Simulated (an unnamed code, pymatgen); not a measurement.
**Powder patterns of Al3C with pymatgen**

Aim: the powder lines of Al3C, from the structure by a short script. A made-up structure: cell and coordinates come from a r2SCAN relaxation of a made-up starting structure.

Library: pymatgen 2026.9.24; kinematic powder X-ray diffraction, neutral independent atoms without anomalous dispersion, Lorentz-polarisation factor of an unpolarised beam without monochromator. For the neutron runs: kinematic powder neutron diffraction, constant wavelength, bound coherent scattering lengths of natural elements, Lorentz factor 1/(sin² θ cos θ), nuclear scattering alone.

## Run 1: Co Kα (mean) X-rays, λ = 1.79026 Å

File sample.cif:

```cif
data_sample
_cell_length_a 5.12172
_cell_length_b 5.12172
_cell_length_c 4.63194
_cell_angle_alpha 90.0000
_cell_angle_beta 90.0000
_cell_angle_gamma 120.0000
_space_group_name_H-M_alt 'P6_322'
_space_group_IT_number 182
loop_
_space_group_symop_operation_xyz
  'x,y,z'
  'x-y,x,z+1/2'
  '-y,x-y,z'
  '-x,-y,z+1/2'
  '-x+y,-x,z'
  'y,-x+y,z+1/2'
  '-y,-x,-z+1/2'
  '-x,-x+y,-z'
  '-x+y,y,-z+1/2'
  'y,x,-z'
  'x,x-y,-z+1/2'
  'x-y,-y,-z'
loop_
_atom_site_label
_atom_site_type_symbol
_atom_site_fract_x
_atom_site_fract_y
_atom_site_fract_z
_atom_site_occupancy
  Al1 Al 0.000000 0.32486 0.500000 1
  C1 C 0.666667 0.333333 0.750000 1
```

run.py:

```python
from pymatgen.analysis.diffraction.xrd import XRDCalculator
from pymatgen.core import Structure

s = Structure.from_file("sample.cif")
print(s.composition.formula, "|", len(s), "sites | density %.3f g/cm^3" % s.density)
calc = XRDCalculator(wavelength="CoKa", debye_waller_factors={"Al": 0.97, "C": 1.04})
pat = calc.get_pattern(s, two_theta_range=(10, 90))
print("2theta      d       I   hkl x multiplicity")
for tt, d, i, hkls in zip(pat.x, pat.d_hkls, pat.y, pat.hkls):
    if i >= 1:
        print("%7.3f %7.4f %7.2f  " % (tt, d, i) + " ".join("(" + " ".join(map(str, h["hkl"])) + ")x%d" % h["multiplicity"] for h in hkls))
```

```console
$ python run.py
```

```text
Al6 C2 | 8 sites | density 2.934 g/cm^3
2theta      d       I   hkl x multiplicity
 32.451  3.2036    6.11  (1 0 -1 1)x12
 40.919  2.5609   14.00  (2 -1 -1 0)x6
 45.474  2.3160   19.08  (0 0 0 2)x2
 47.082  2.2411  100.00  (2 -1 -1 1)x12
 62.815  1.7177   19.49  (2 -1 -1 2)x12
 69.198  1.5764    1.12  (3 -1 -2 1)x24
 74.519  1.4785   18.51  (3 0 -3 0)x6
 85.216  1.3222   15.97  (2 -1 -1 3)x12
 88.707  1.2804    1.56  (4 -2 -2 0)x6
```

Time and hardware: 0.91 s on 4 threads of AMD EPYC 9B45 (Zen 5), on a shared host, peak memory 0.16 GiB.

9 lines are printed; the strongest is 111 at 47.08° (d = 2.241 Å).

## Run 2: neutrons of λ = 2.52 Å

Contents of run.py:

```python
from pymatgen.analysis.diffraction.neutron import NDCalculator
from pymatgen.core import Lattice, Structure

s = Structure.from_spacegroup(
    "P6_322", Lattice.hexagonal(5.12172, 4.63194),
    ["Al", "C"],
    [[0, 0.32486, 0.5],
     [2/3, 1/3, 0.75]], tol=1e-3)
print(s.composition.formula, "|", len(s), "sites | density %.3f g/cm^3" % s.density)
calc = NDCalculator(wavelength=2.52, debye_waller_factors={"Al": 1.0, "C": 1.33})
pat = calc.get_pattern(s, two_theta_range=(0, 90))
from math import pi
print("  2theta        Q        d        I  hkl")
for tt, d, i, hkls in zip(pat.x, pat.d_hkls, pat.y, pat.hkls):
    if i >= 1:
        print(f"{tt:8.3f} {2 * pi / d:8.4f} {d:8.4f} {i:8.2f}  " + " ".join("(" + " ".join(map(str, h["hkl"])) + ")x%d" % h["multiplicity"] for h in hkls))
```

```console
$ python run.py
```

```text
Al6 C2 | 8 sites | density 2.934 g/cm^3
  2theta        Q        d        I  hkl
  33.006   1.4166   4.4355    20.32  (1 0 -1 0)x6
  46.321   1.9613   3.2036    78.95  (1 0 -1 1)x12
  58.947   2.4535   2.5609     1.57  (2 -1 -1 0)x6
  65.919   2.7130   2.3160     3.20  (0 0 0 2)x2
  68.418   2.8036   2.2411   100.00  (2 -1 -1 1)x12
  69.241   2.8331   2.2178     9.27  (2 0 -2 0)x6
  75.722   3.0605   2.0530    13.85  (1 0 -1 2)x12
  78.086   3.1411   2.0003    32.92  (2 0 -2 1)x12
```

It took 0.9 s on 4 threads of AMD EPYC 9B45 (Zen 5) (shared host), peak memory 0.16 GiB.

8 lines are printed; the strongest is 111 at 68.42° (d = 2.241 Å).

## Run 3

Contents of run.py:

```python
from pymatgen.analysis.diffraction.xrd import XRDCalculator
from pymatgen.core import Lattice, Structure

s = Structure.from_spacegroup(
    "P6_322", Lattice.hexagonal(5.12172, 4.63194),
    ["Al", "C"],
    [[0, 0.32486, 0.5],
     [2/3, 1/3, 0.75]], tol=1e-3)
print(s.composition.formula, "|", len(s), "sites | density %.3f g/cm^3" % s.density)
calc = XRDCalculator(wavelength="CoKa1", debye_waller_factors={"Al": 40.0, "C": 40.0})
pat = calc.get_pattern(s, two_theta_range=(0, 80))
print("2theta      d       I   hkl x multiplicity")
for tt, d, i, hkls in zip(pat.x, pat.d_hkls, pat.y, pat.hkls):
    if i >= 0.1:
        print("%7.3f %7.4f %7.2f  " % (tt, d, i) + " ".join("(" + " ".join(map(str, h["hkl"])) + ")x%d" % h["multiplicity"] for h in hkls))
```

```console
$ python run.py
```

```text
Al6 C2 | 8 sites | density 2.934 g/cm^3
2theta      d       I   hkl x multiplicity
 23.268  4.4355   17.67  (1 0 -1 0)x6
 32.426  3.2036   44.60  (1 0 -1 1)x12
 40.888  2.5609   34.71  (2 -1 -1 0)x6
 45.439  2.3160   24.40  (0 0 0 2)x2
 47.046  2.2411  100.00  (2 -1 -1 1)x12
 47.572  2.2178    0.87  (2 0 -2 0)x6
 51.660  2.0530    0.39  (1 0 -1 2)x12
 53.125  2.0003    0.34  (2 0 -2 1)x12
 62.764  1.7177    1.28  (2 -1 -1 2)x12
 74.456  1.4785    0.12  (3 0 -3 0)x6
```

Run time: 0.89 s on 4 threads of AMD EPYC 9B45 (Zen 5) (shared host), peak memory 0.16 GiB.

What went wrong?

The fault: Debye-Waller factor far too large. B = 40 Å² means r.m.s. displacements of 0.71 Å, past melting; high-angle lines vanish. This output isn't the pattern of the compound under the conditions meant.

**Reading.** The cell of run 1 is hexagonal, P6_322. In the true structure no condition holds for general hkl: the lattice is primitive. Further conditions: 00l: l=2n (conditions on zones mark glide planes, those on rows screw axes). Absences alone leave P6_3, P6_3/m and P6_322; intensities must choose among them. pymatgen writes hexagonal indices with four numbers and prints one member of each family of equal d, which need not be the member that the centring allows; its multiplicities count absent members too.

[Logs are printed without paths, hosts, clocks, repeated set-up lines and the standing remarks that a program may print on its own settings, such as how far it seeks lower states.]

[A formula made up here can match a known compound.]
